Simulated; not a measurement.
## IrSe2 (1T sheet): Hubbard U and Hund's J by constrained RPA

How strongly is the local Coulomb interaction screened in IrSe2 (1T sheet)?

Calculated with an electronic-structure code; non-magnetic PBE, then constrained RPA, plane waves, PAW.

## 1. Set-up

The cell holds 3 atoms: 1 Ir and 2 Se. Cell: a = 3.696 Å, b = 3.696 Å, c = 29.947 Å, α = 90.0°, β = 90.0°, γ = 120.0°. Vacuum lies along c.

The structure was relaxed with PBE. The structure was generated from a model, not taken from a measurement. The runs that relaxed it are not among those shown. The program's search for lower electronic states was switched off, so nothing shows that the state found is the lowest. Spin-orbit coupling is left out unless a step names it. The default PAW set here is soft_2. Its files were made with PBE. The Coulomb interaction is cut off across the vacuum.

## 2. PBE bands and orbital weights

This step: DFT, PBE, plane waves, PAW.

The input, input.yaml:

```yaml
crystal:
  lattice:
    - [2.61333811, -2.61333811, 0.0]
    - [-2.61333811, 0.0, -2.61333811]
    - [17.28985399, 17.28985399, -17.28985399]
  atoms:
    - { symbol: Ir, position: [0.0, 0.0, 0.3184544851] }
    - { symbol: Se, position: [0.3333333333, 0.6666666667, 0.362301623] }
    - { symbol: Se, position: [0.6666666667, 0.3333333333, 0.2746073471] }
  periodic: [true, true, false]
kpoints:
  mp_grid: { grid: [6, 6, 1] }
  band_path:
    path:
      - [0.0, 0.0, 0.0]
      - [0.5, 0.0, 0.0]
      - [0.33333333, 0.33333333, 0.0]
      - [0.0, 0.0, 0.0]
    npoints: 10
hamiltonian:
  xc: pbe
scf:
  occupations: { method: gaussian, width: 0.08 }
  n_extra_bands: 19
  max_iter: 150
  lower_state_search: "off"
output:
  eigenvalues: true
  forces: true
  stress: true
  fatbands: true
  write_density: true
  write_potential: true
  elf: true
  volumetric_format: npy
```

Launch:

```bash
$ dft run input.yaml --threads 8 --pin off --max-ram 14745MiB --backend cpu --events-out ev --progress --plain --runs-dir out
```

Numbers of over 12 decimals in the logs are rounded to 6 here.

Log:

```text
scf.n_extra_bands = 19 over 25 filled bands (N_el = 49.0): the run solves 44 bands
Engine: dft, aarch64-unknown-linux-gnu
Pseudopotentials: kind: paw
Pseudopotential: Ir, paw, valence charge 17, recommended cutoff 420 eV (normal), Ir.paw
Pseudopotential: Se, paw, valence charge 16, recommended cutoff 420 eV (normal), Se.paw
Functional definition: PBE
  parameter kappa = 0.804
  parameter beta = 0.066725
  exchange = pbe_x(kappa = kappa, mu = beta*pi^2/3)
  correlation = pbe_c(beta = beta)
Crystal: 3 atoms, lattice volume = 354.245 Å³
Basis set: ecut = 420 eV, 6929 PW (Γ), exchange–correlation on 50×50×432 points (8 copies of the dense FFT grid, shifted against one another)
Bands: 44, of which v1, the nominal top of the filled ones, is band 25 counted from 1 (24 counted from 0)
Symmetry: 12 space group operations
Space group: P-3m1 (ITA 164), of the structure as read, at distance tolerance 7.1e-5 Å
k-points: 7 of 36
Non-local potential: Ir, projectors of the file, l = 0: 3, l = 1: 2, l = 2: 2, l = 3: 1
Non-local potential: Se, projectors of the file, l = 0: 2, l = 1: 2, l = 2: 3, l = 3: 1
PAW form: soft (Blöchl's): semilocal exchange-correlation on the pseudo side does not see the compensation charge
PAW one-centre angular grid: Ir, 590 points (default); XC on 64 Gauss nodes
PAW one-centre angular grid: Se, 590 points (default); XC on 64 Gauss nodes
Initial density: superposition of atomic densities (neutral atoms: chi_scale 0, normalization atom), corrected by the library's trained network
Initial wavefunctions: pseudopotential atomic-orbital guess
Functional: x = pbe(κ = 0.804, μ = 0.219515), c = pbe(β = 0.066725)
SCF iter   1: F=—  HF=-22874.014943 eV  |F-HF|=—  |Δ(HF+E_count)|=         —  Δρ=2.60e-3  dr2=2.61e-2  ethr=1.77e-3  ⟨swp⟩=11.4  Hψ=2052  notcnv=0  defer=51
preconditioner: auto → LDOS  [insulator: Δε(μ)=0.133 eV  Ē_g=12.883 eV  σ=0.080 eV  W_gap=0.76  n_scr=18 (ndim 8)  ℏωp=9.0 eV  f_vac=0.792  D(μ)=2.92/eV (n_scr^D=10)  ε∞_Penn≈1.5  β→1.0]
SCF iter   2: F=—  HF=-22874.006893 eV  |F-HF|=—  |Δ(HF+E_count)|=   8.05e-3  Δρ=8.99e-4  dr2=5.04e-3  ethr=5.32e-5  ⟨swp⟩=3.3  Hψ=675  notcnv=0  defer=88
SCF iter   3: F=—  HF=-22874.006175 eV  |F-HF|=—  |Δ(HF+E_count)|=   7.19e-4  Δρ=5.01e-4  dr2=1.32e-3  ethr=1.03e-5  ⟨swp⟩=3.0  Hψ=409  notcnv=0  defer=88
SCF iter   4: F=—  HF=-22874.006036 eV  |F-HF|=—  |Δ(HF+E_count)|=   1.39e-4  Δρ=1.89e-4  dr2=2.26e-4  ethr=2.69e-6  ⟨swp⟩=3.0  Hψ=327  notcnv=0  defer=88
SCF iter   5: F=—  HF=-22874.006041 eV  |F-HF|=—  |Δ(HF+E_count)|=   4.94e-6  Δρ=4.81e-5  dr2=6.75e-6  ethr=4.61e-7  ⟨swp⟩=3.0  Hψ=321  notcnv=0  defer=88
SCF iter   6: F=—  HF=-22874.006142 eV  |F-HF|=—  |Δ(HF+E_count)|=   1.01e-4  Δρ=1.20e-5  dr2=9.49e-7  ethr=1.38e-8  ⟨swp⟩=3.1  Hψ=497  notcnv=0  defer=88
SCF iter   7: F=-22874.006144 eV  HF=-22874.006144 eV  |F-HF|=9.72e-8  |Δ(HF+E_count)|=   1.23e-6  Δρ=1.66e-6  dr2=1.60e-8  ethr=2.04e-10  ⟨swp⟩=30.4  Hψ=3775  notcnv=0
SCF 1 converged in 7 iterations: F = -22874.006144 eV  dr2 = 1.60e-8
  greatest PAW one-centre occupation: 1.000 electrons in one spin orbital (limit 2), on the Ir atom at site 0 (counted from 0), in its partial waves of l = 0
NSCF: frozen V_eff on 31 k-points
WARN: The input density's exchange-correlation potential varies sharply where the density is thin. Do not read a vacuum level from v_tot or v_xc, or from such a field of the output density. On a cell that repeats whose density bears no net charge and no dipole along the vacuum's axis use v_es (v_loc + v_h of the components); under efield.dipole_correction with no amplitude use v_es + v_field, which holds any external [...]
SCF converged after 7 iterations
Free energy (F): -22874.006144 eV
Harris-Foulkes:  -22874.006144 eV  (|F-HF|=9.72e-8)
Internal energy: -22873.991869 eV  (E = F + TS)
E sigma→0 (E₀):  -22873.999006 eV
Entropy (-TS):   -0.014275 eV (-4.758 meV/atom)
Fermi energy:    -5.418807 eV
--- Per-component energies (eV) ---
  E_band       = -1791.253577
  E_kinetic    = 858.809377
  E_local      = -119199.204877  (includes V_loc(G=0)·N_el)
  E_nonlocal   = -1115.555038
  E_hartree    = 58978.469713
  E_xc         = -474.890749
  E_vxc        = -494.425922  (∫ρ·V_xc dr)
  E_paw        = -13048.195173  (= ΣΔE_a)
  E_vpaw       = 202.212108  (= ΣTr[D̂ρ^β])
  E_aug_tail   = -0.001092  (compensation charges beyond the density's cutoff)
  E_ewald      = 51126.575970
  E_smearing   = -0.014275  (= −TS)
  E_closure    = 0.000000  (closes the sum)
  Σ components = -22874.006144   (vs F -22874.006144, Δ=0.00e0)
--- Forces (eV/Å), atoms counted from 1 ---
  atom   1  Ir     0.00000000     0.00000000     0.00000000
  atom   2  Se    -0.00069285    -0.00069285     0.00069285
  atom   3  Se     0.00069285     0.00069285    -0.00069285
  max |Σ_I F_I| component: 2.17e-19 eV/Å
--- 2D stress c σ (N/m, compression-positive) ---
        0.056397      -0.028199       0.028199
       -0.028199       0.056397       0.028199
        0.028199       0.028199       0.056397
  P = ½ c Tr σ = 0.0846 N/m
--- Band table (eV; the first three rows and the last of 7) ---
  k-point 0: bands = [... 21 lower, -6.2903, -5.9799, -5.6020, -5.6020, -1.9006 (-1.9006°), -1.9006 (-1.9006°), -0.9879 (-0.9880°), -0.4180 (-0.4212°), ... 15 higher]
  k-point 1: bands = [... 21 lower, -6.8071, -5.8552, -5.3803, -5.1460, -3.2487, -2.2699, -0.2622 (-0.2630°), 0.0043 (0.0005°), ... 15 higher]
  k-point 2: bands = [... 21 lower, -7.1155, -6.4781, -5.8353, -5.5442, -3.0347, -2.3113, -0.3112 (-0.3112°), 1.0348 (1.0338°), ... 15 higher]
  k-point 6: bands = [... 21 lower, -7.8783, -7.0004, -5.6434, -5.6434, -3.0608, -3.0608, 0.9286, 2.6567, ... 15 higher]
  ° read free of the cell's end (the report's vacuum.weakly_bound_levels)
  °? not known for the slab's own: over its row's bound_up_to_ev there, or no deeper under its free states than its continued_xc_part_ev in size
```

Wall time 4.4 s (8 threads of Arm Neoverse V2, shared host); peak memory 0.92 GiB; 32 s of CPU time.

Reading the cycles: dr2 is the Hartree energy of the density residual (eV), the measure of convergence; HF is the Harris–Foulkes estimate of the energy, which meets the free energy F at convergence.

The electronic bands at the labelled points (eV, zero at the Fermi level):

| point | band 22 | band 23 | band 24 | band 25 | band 26 | band 27 | band 28 | band 29 |
| --- | --- | --- | --- | --- | --- | --- | --- | --- |
| Γ | -0.87 | -0.56 | -0.18 | -0.18 | 3.52 | 3.52 | 4.43 | 5.00 |
| halfway | -1.56 | -0.52 | -0.06 | 0.17 | 1.95 | 3.04 | 5.51 | 5.84 |
| M | -1.63 | -1.49 | -1.19 | -1.01 | 3.13 | 3.27 | 4.97 | 6.02 |
| halfway | -2.02 | -1.39 | -0.71 | -0.35 | 2.46 | 2.90 | 5.72 | 7.10 |
| K | -2.46 | -1.58 | -0.22 | -0.22 | 2.36 | 2.36 | 6.35 | 8.08 |
| halfway | -1.39 | -0.80 | -0.05 | 0.18 | 2.21 | 2.40 | 6.06 | 6.08 |
| Γ | -0.87 | -0.56 | -0.18 | -0.18 | 3.52 | 3.52 | 4.43 | 5.00 |

Of the projections kept (Ir 5d, Se 4p), the largest for each band there; the rest of the weight can lie on other orbitals:

| point | band 22 | band 23 | band 24 | band 25 | band 26 | band 27 | band 28 | band 29 |
| --- | --- | --- | --- | --- | --- | --- | --- | --- |
| Γ | Se 4p 0.99 | Ir 5d 0.63 | Se 4p 0.98 | Se 4p 0.98 | Se 4p 0.64 | Se 4p 0.64 | Se 4p 0.07 | - |
| M | Se 4p 0.98 | Ir 5d 0.78 | Ir 5d 1.00 | Ir 5d 0.84 | Se 4p 0.50 | Se 4p 0.62 | Se 4p 0.26 | Se 4p 0.01 |
| K | Se 4p 0.97 | Ir 5d 0.97 | Ir 5d 0.65 | Ir 5d 0.65 | Se 4p 0.50 | Se 4p 0.50 | Se 4p 0.27 | Ir 5d 0.02 |
| Γ | Se 4p 0.99 | Ir 5d 0.63 | Se 4p 0.98 | Se 4p 0.98 | Se 4p 0.64 | Se 4p 0.64 | Se 4p 0.07 | - |

Valence density in the ca plane at fractional y = 0.000, with atoms of Ir within 0.2 Å of it. It is the smooth field of the valence electrons, not physical close to the nuclei.

Ten steps, logarithmic in the rise over the least value, from '0' (0.0 e/Å³) to '9' (8.9 e/Å³), each cell a mean:
```
00000000000000000001247999632100000000000000
00000000000000000001235787532100000000000000
00000000000000000012233454332110000000000000
00000000000000000112333333333210000000000000
00000000000000000123333222333210000000000000
00000000000000000122333222333210000000000000
00000000000000000012233333332210000000000000
00000000000000000011234665432100000000000000
00000000000000000001246898632100000000000000
00000000000000000001248999742100000000000000
```
Columns run along c (16.0 Å, from fractional 0.03 to 0.56 of the cell), rows up along a (3.7 Å). Atoms in or near the plane, at fractional coordinates: Ir at (0.32, 0.00).

ELF in the ca plane at fractional y = 0.000, with atoms of Ir within 0.2 Å of it. It is the smooth field of the valence electrons, not physical close to the nuclei.

Values, 6 rows by 16 columns, each cell a mean:
```
0.00 0.00 0.00 0.00 0.00 0.00 0.05 0.26 0.57 0.49 0.20 0.02 0.00 0.00 0.00 0.00
0.00 0.00 0.00 0.00 0.00 0.04 0.26 0.43 0.34 0.35 0.41 0.18 0.02 0.00 0.00 0.00
0.00 0.00 0.00 0.00 0.01 0.15 0.56 0.61 0.30 0.41 0.64 0.45 0.07 0.00 0.00 0.00
0.00 0.00 0.00 0.00 0.01 0.12 0.49 0.59 0.30 0.40 0.60 0.39 0.06 0.00 0.00 0.00
0.00 0.00 0.00 0.00 0.00 0.02 0.16 0.34 0.40 0.36 0.31 0.10 0.01 0.00 0.00 0.00
0.00 0.00 0.00 0.00 0.00 0.00 0.04 0.28 0.57 0.54 0.19 0.02 0.00 0.00 0.00 0.00
```
Columns run along c (16.0 Å, from fractional 0.03 to 0.56 of the cell), rows up along a (3.7 Å). Atoms in or near the plane, at fractional coordinates: Ir at (0.32, 0.00).

## 3. Constrained RPA: Ir t2g + anion p, bands v9 to v1, 6×6×1 mesh, medium accuracy

Constrained RPA screens the interaction with every transition except those inside the target bands, which a later many-body model would treat itself.

This step: constrained RPA on PBE, plane waves, PAW.

input.yaml, the sections that differ from step 2:

```yaml
kpoints:
  mp_grid: { grid: [6, 6, 1] }
output:
  crpa:
    kmesh: [6, 6, 1]
    target_bands: [v9, v1]
    projections:
      - { species: Ir, l: d, shell: 5, orbitals: [dxz, dyz, dxy] }
      - { species: Se, l: p, shell: 4 }
  local_orbitals:
    kmesh: [12, 12, 1]
    orbitals:
      - { species: Ir, l: d, shell: 5, orbitals: [dxz, dyz, dxy] }
      - { species: Se, l: p, shell: 4 }
    window: { bands: [v9, v1] }
    seedname: lo
# crystal, hamiltonian, scf: as in step 2
```

Log:

```text
[...]
Crystal: 3 atoms, lattice volume = 354.245 Å³
Basis set: ecut = 420 eV, 6929 PW (Γ)
Bands: 44, of which v1, the nominal top of the filled ones, is band 25 counted from 1 (24 counted from 0)
Symmetry: 12 space group operations
[...]
k-points: 7 of 36
[...]
SCF iter   1: F=—  HF=-22874.015047 eV  |F-HF|=—  |Δ(HF+E_count)|=         —  Δρ=2.60e-3  dr2=2.61e-2  ethr=1.77e-3  ⟨swp⟩=11.4  Hψ=2051  notcnv=0  defer=51
[...]
SCF iter   7: F=-22874.006159 eV  HF=-22874.006159 eV  |F-HF|=4.42e-8  |Δ(HF+E_count)|=   1.26e-6  Δρ=1.67e-6  dr2=1.57e-8  ethr=2.04e-10  ⟨swp⟩=20.4  Hψ=2539  notcnv=0
SCF 1 converged in 7 iterations: F = -22874.006159 eV  dr2 = 1.57e-8
[...]
NSCF: frozen V_eff on 22 k-points
[...]
cRPA screening: q 1/36
cRPA screening: q 2/36
cRPA screening: q 6/36 (q-point 3)
cRPA screening: q 10/36 (q-point 4)
cRPA screening: q 12/36 (q-point 8)
cRPA screening: q 14/36 (q-point 9)
cRPA screening: q 18/36 (q-point 10)
cRPA screening: q 22/36 (q-point 11)
cRPA screening: q 26/36 (q-point 12)
cRPA screening: q 28/36 (q-point 15)
cRPA screening: q 30/36 (q-point 16)
cRPA screening: q 34/36 (q-point 17)
cRPA screening: q 36/36 (q-point 22)
SCF converged after 7 iterations
Free energy (F): -22874.006159 eV
[...]
Internal energy: -22873.991884 eV  (E = F + TS)
E sigma→0 (E₀):  -22873.999022 eV
Entropy (-TS):   -0.014275 eV (-4.758 meV/atom)
Fermi energy:    -5.418732 eV
[...]
--- Band table (eV; the first three rows and the last of 7) ---
  k-point 0: bands = [... 21 lower, -6.2902, -5.9798, -5.6019, -5.6019, -1.9005, -1.9005, -0.9864, -0.4186, ... 15 higher]
  k-point 1: bands = [... 21 lower, -6.8070, -5.8552, -5.3803, -5.1459, -3.2486, -2.2698, -0.2610, 0.0035, ... 15 higher]
  k-point 2: bands = [... 21 lower, -7.1154, -6.4780, -5.8352, -5.5442, -3.0346, -2.3112, -0.3109, 1.0355, ... 15 higher]
  k-point 6: bands = [... 21 lower, -7.8782, -7.0004, -5.6434, -5.6434, -3.0607, -3.0607, 0.9287, 2.6572, ... 15 higher]
  the weakly bound empty levels are not read free of the cell's end (no_gap_told)
--- cRPA (band scheme, projected local orbitals): target bands 17..25 (1-based), 9 Wannier function(s), 6×6×1 mesh, 50 bands' worth read of 55 solved, ecut_chi 136.0 eV, v(q+G=0) probe_charge, pair densities all_electron ---
  χ-basis size per q: N_G = 1230..1317
  window electrons = 17.0000, filled by tetrahedron_uncorrected; constrained ε̄⁻¹(q = 0, 0) head = 0.569388; min gauge Gram eig = 0.3094
  Kanamori averages over each shell's own Wannier functions (sites counted from 0, functions from 1):
  Each shell's averages of U are screened by what lies outside the whole window alone: parameters of one model of all the shells.
    Site 0, 5D, 3 of 5 d orbitals (Wannier functions 1, 2, 3; wannier90's mr 2, 3, 5):
      screened: U = 3.5291 eV, U' = 2.6825 eV, J = 0.4055 eV
      screened, to within: U = 6.6e-3 eV, U' = 6.6e-3 eV, J = 7.5e-4 eV
      bare: V = 14.2052 eV, V' = 13.0093 eV, J = 0.5842 eV
    Site 1, 4P, 3 of 3 p orbitals (Wannier functions 4, 5, 6; wannier90's mr 1, 2, 3):
      screened: U = 3.2751 eV, U' = 2.3823 eV, J = 0.2782 eV
      screened, to within: U = 7.2e-3 eV, U' = 7.2e-3 eV, J = 1.2e-3 eV
      bare: V = 10.4710 eV, V' = 8.6562 eV, J = 0.4780 eV
    Site 2, 4P, 3 of 3 p orbitals (Wannier functions 7, 8, 9; wannier90's mr 1, 2, 3):
      screened: U = 3.2751 eV, U' = 2.3823 eV, J = 0.2782 eV
      screened, to within: U = 7.2e-3 eV, U' = 7.2e-3 eV, J = 1.2e-3 eV
      bare: V = 10.4710 eV, V' = 8.6562 eV, J = 0.4780 eV
  Hermiticity witness max|P − P†| over intra, direct and exchange elements: 1.60e-14 eV (screened), 7.01e-17 eV (bare)
  Reality witness max|Im| over intra, direct and exchange elements: 2.33e-12 eV (screened), 4.49e-12 eV (bare)
```

Run time: 5.3 min. Hardware: 8 threads; peak memory 3.2 GiB; 40 min of CPU time.

Numbers from this step:

```yaml
u: 3.529 eV
u_prime_inter_orbital: 2.682 eV
j: 0.4055 eV
bare_v: 14.21 eV
bare_j: 0.5842 eV
stated_bound_on_u: 0.006532 eV
u_over_bare_v: 0.2484
electrons_in_the_window: 17.00
head_of_the_constrained_inverse_dielectric_matrix: 0.5694
least_eigenvalue_of_the_projection_s_overlap: 0.3094
target_functions: 9
bands_in_the_sums: 50
r_m_s_miss_of_the_model_bands: 0.001025 eV
width_of_the_target_bands: 6.413 eV
weight_of_the_projected_orbitals_in_the_window: 0.9443
```

On the Ir t2g shell, screening brings the on-site interaction from 14.2 eV down to U = 3.53 eV.

Kanamori averages over each shell's functions. Crpa shells, by row:

| site | element | shell | orbitals | U (eV) | U' (eV) | J (eV) | bare V (eV) | bare V' (eV) | bare J (eV) | bound on U (eV) |
| --- | --- | --- | --- | --- | --- | --- | --- | --- | --- | --- |
| 1 | Ir | 5D | 3 | 3.529 | 2.682 | 0.4055 | 14.21 | 13.01 | 0.5842 | 0.006532 |
| 2 | Se | 4P | 3 | 3.275 | 2.382 | 0.2782 | 10.47 | 8.656 | 0.478 | 0.007167 |
| 3 | Se | 4P | 3 | 3.275 | 2.382 | 0.2782 | 10.47 | 8.656 | 0.478 | 0.007167 |

Projected local orbitals of the target window. Electronic bands along the path, in eV, zero at the Fermi level; # counts the bands kept:

| point | #6 | #7 | #8 | #9 |
| --- | --- | --- | --- | --- |
| Γ | -0.87 | -0.56 | -0.18 | -0.18 |
| halfway | -1.56 | -0.52 | -0.06 | 0.17 |
| M | -1.63 | -1.49 | -1.19 | -1.01 |
| halfway | -2.02 | -1.39 | -0.71 | -0.35 |
| K | -2.46 | -1.58 | -0.22 | -0.22 |
| halfway | -1.39 | -0.80 | -0.05 | 0.18 |
| Γ | -0.87 | -0.56 | -0.18 | -0.18 |

The same for Kohn-Sham, solved directly:

| point | #6 | #7 | #8 | #9 |
| --- | --- | --- | --- | --- |
| Γ | -0.87 | -0.56 | -0.18 | -0.18 |
| M | -1.63 | -1.49 | -1.19 | -1.01 |
| K | -2.46 | -1.58 | -0.22 | -0.22 |
| Γ | -0.87 | -0.56 | -0.18 | -0.18 |

The first set of electronic bands as a text plot (rows in eV):

```
    0.1 |   **********                       *******************
   -0.1 |*****    ******            *********       **     ******
   -0.4 |     ******  ****        ** ****  **     **  *****
   -0.7 |*****                  ** **        **     **     ******
   -0.9 |***        **  ***********            ***           ****
   -1.2 |   **        **    ******           *******       **
   -1.5 |     ******    ********  ***********       *******
   -1.7 |           **************             ***
   -2.0 |*****            *****   ***        **              ****
   -2.3 |   ****        **     *     ***   **              **
   -2.5 |       ********                ***              **
   -2.8 |     **                ***                   *****
   -3.1 |                          **********       **
   -3.3 |       **                  **       *******  ***
   -3.6 |         **  **************              ****
   -3.9 |           **      ****   *
   -4.1 |               ******      *          *****
   -4.4 |       **********    ****   *       **     *****
   -4.7 |*********                ****************  *************
   -4.9 | **********                              **************
   -5.2 |*          **                   **    ***              *
   -5.5 |             **              ***  ****
   -5.7 |               **         ***
   -6.0 |                 *********
         Γ                   M           K                      Γ
```

Onsite levels, by row:

| orbital | level less Fermi level (eV) |
| --- | --- |
| Ir1 dxz | -1.758 |
| Ir1 dyz | -1.758 |
| Ir1 dxy | -1.758 |
| Se2 pz | -3.053 |
| Se2 px | -3.053 |
| Se2 py | -3.053 |
| Se3 pz | -3.053 |
| Se3 px | -3.053 |
| Se3 py | -3.053 |

Largest distinct elements between sites. Hoppings, by row:

| from | to | cell | distance (Å) | t (eV) |
| --- | --- | --- | --- | --- |
| Se3 px | Se2 px | 1 -1 0 | 5.011 | 1.137 |
| Ir1 dxy | Se3 px | 0 0 0 | 2.505 | 0.7005 |
| Se3 py | Se2 py | 0 0 0 | 3.384 | 0.3548 |
| Ir1 dyz | Ir1 dyz | 1 1 0 | 3.696 | -0.2622 |
| Se3 pz | Se3 pz | -1 -1 0 | 3.696 | 0.2259 |
| Se3 px | Se3 pz | 0 1 0 | 3.696 | 0.1998 |
| Se2 px | Se3 pz | -1 0 0 | 3.384 | -0.1872 |
| Se3 pz | Ir1 dxz | 1 2 0 | 5.796 | -0.1606 |
| Ir1 dxz | Se3 px | -1 0 0 | 2.505 | -0.1587 |
| Se2 pz | Se3 py | -1 -1 0 | 5.011 | 0.1152 |
| Se2 px | Se3 px | -1 2 0 | 8.129 | 0.0932 |
| Se3 px | Se2 px | 0 0 0 | 3.384 | -0.0753 |

[end of part 1 of 2]

[Paths, hosts, dates, memory and timing lines, banners, echoed tables and standing remarks are left out of the program output.]

[Logs are printed without paths, hosts, clocks, repeated set-up lines and the standing remarks that a program may print on its own settings, such as how far it seeks lower states.]

[Runs of the session that timed out or met a known fault of the program may be left out.]

[Hosts, paths, dates, database ids (printed as entryN), source tags and the programs' standing remarks are cut or masked in the printed files.]
